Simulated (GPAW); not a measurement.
Records of electronic-structure calculations.

### Ballistic transport through a Na chain with two Fe atoms in line, from relaxation to T(E)

The cell holds 16 atoms: 14 Na and 2 Fe. Its edges and angles: a = 9.000 Å, b = 9.000 Å, c = 50.558 Å, α = 90.0°, β = 90.0°, γ = 90.0°. Regions: left lead, 7 atoms (7 Na); channel, 2 atoms (2 Fe); right lead, 7 atoms (7 Na). Vacuum lies along a and b. The structure is stacked along c, and the current runs across the ab planes.

- method: GPAW LCAO, PAW setups; Landauer transmission from Green's functions with principal layers (ASE), zero bias (and 2 further levels or steps)
- program: GPAW 26.7.0
- settings of one run: DZP basis, PBE, grid spacing 0.18 Å, smearing width 0.1 eV, energies (-2, 2, 0.025) eV, broadening 0.0001 eV, 1×1×2 SCF mesh, 9 k-points along the leads, period 13.2 Å, temperature 300 K, bias (0.1, 0.2, 0.5, 1, 1.5, 2) V, collinear spin, starting moments on Fe, summing to 6 μB
- cost: 7 runs, 69 min in all on 1 thread of Arm Neoverse V1, shared host (the runs of this entry)
- notes: The leads kept an estimated spacing and the cell its length, so the junction may be under some tension or compression. The geometry comes from the orbital basis, which tends to overbind, and kept the symmetry of the start, so a structure of lower symmetry may lie lower. The currents use the zero-bias T(E) throughout, which holds only while the bias is small against the distance to the nearest feature. One magnetic start was tried; another order may lie lower.
- conductance: 0.748 G₀
- transmission at the Fermi level, mean of the spins: 0.748
- thermopower: about 0 (under 1.5 μV/K)
- open channels of the lead there: 1

In the dzp basis the junction conducts 0.748 G₀ at 300 K, with T = 0.748 as the mean of the two spins at the Fermi level; the sz basis reaches that conductance within 10 %. Relaxation moved atoms by up to 0.12 Å and took the conductance from 0.691 to 0.748 G₀, as a ratio a larger change than the step from dzp to the minimal basis.

[Hosts, paths, dates, database ids (printed as entryN), source tags and the programs' standing remarks are cut or masked in the printed files.]
